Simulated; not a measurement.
```
Work function of Fe(111): what the settings cost and change
1.0
     4.05879    0.00000    0.00000
     2.02940    3.51502    0.00000
     0.00000    0.00000   26.28498
Fe
11
Direct
  0.66667 0.66667 0.34240
  0.00000 0.00000 0.37392
  0.33333 0.33333 0.40544
  0.66667 0.66667 0.43696
  0.00000 0.00000 0.46848
  0.33333 0.33333 0.50000
  0.66667 0.66667 0.53152
  0.00000 0.00000 0.56304
  0.33333 0.33333 0.59456
  0.66667 0.66667 0.62608
  0.00000 0.00000 0.65760
# method: plane-wave DFT, PBE, built-in PAW (and 7 further levels or steps)
# program: unnamed code
# settings of one run: metal Fe, face 111, setting PBE, built-in PAW (420 eV), starting moments 2.5 2.5 2.5 2.5 2.5 2.5 2.5 2.5 2.5 2.5 2.5 μB
# cost: 10 runs, 1.7 h in all on 4 threads of Arm Neoverse N1, shared host (the runs of this entry)
# notes: The program’s warnings: xc potential rough in thin density. The ladder’s slabs use the tabulated experimental lattice constant (two decimals; a low-temperature value for the alkali metals).
# work function, PBE, built-in PAW (420 eV): 3.871 eV
# work function, LDA, built-in PAW (420 eV): 4.222 eV
# work function, r2SCAN, built-in PAW (500 eV): 3.667 eV
# work function, PBE, all layers relaxed: 3.958 eV
```

[Logs are printed without paths, hosts, clocks, repeated set-up lines and the standing remarks that a program may print on its own settings, such as how far it seeks lower states.]

[Hosts, paths, dates, database ids (printed as entryN), source tags and the programs' standing remarks are cut or masked in the printed files.]

[Maps of the electrostatic potential energy from the program leave out the sawtooth potential of an applied field or a dipole correction, so their vacuum need not be flat; planar profiles and work functions include it.]
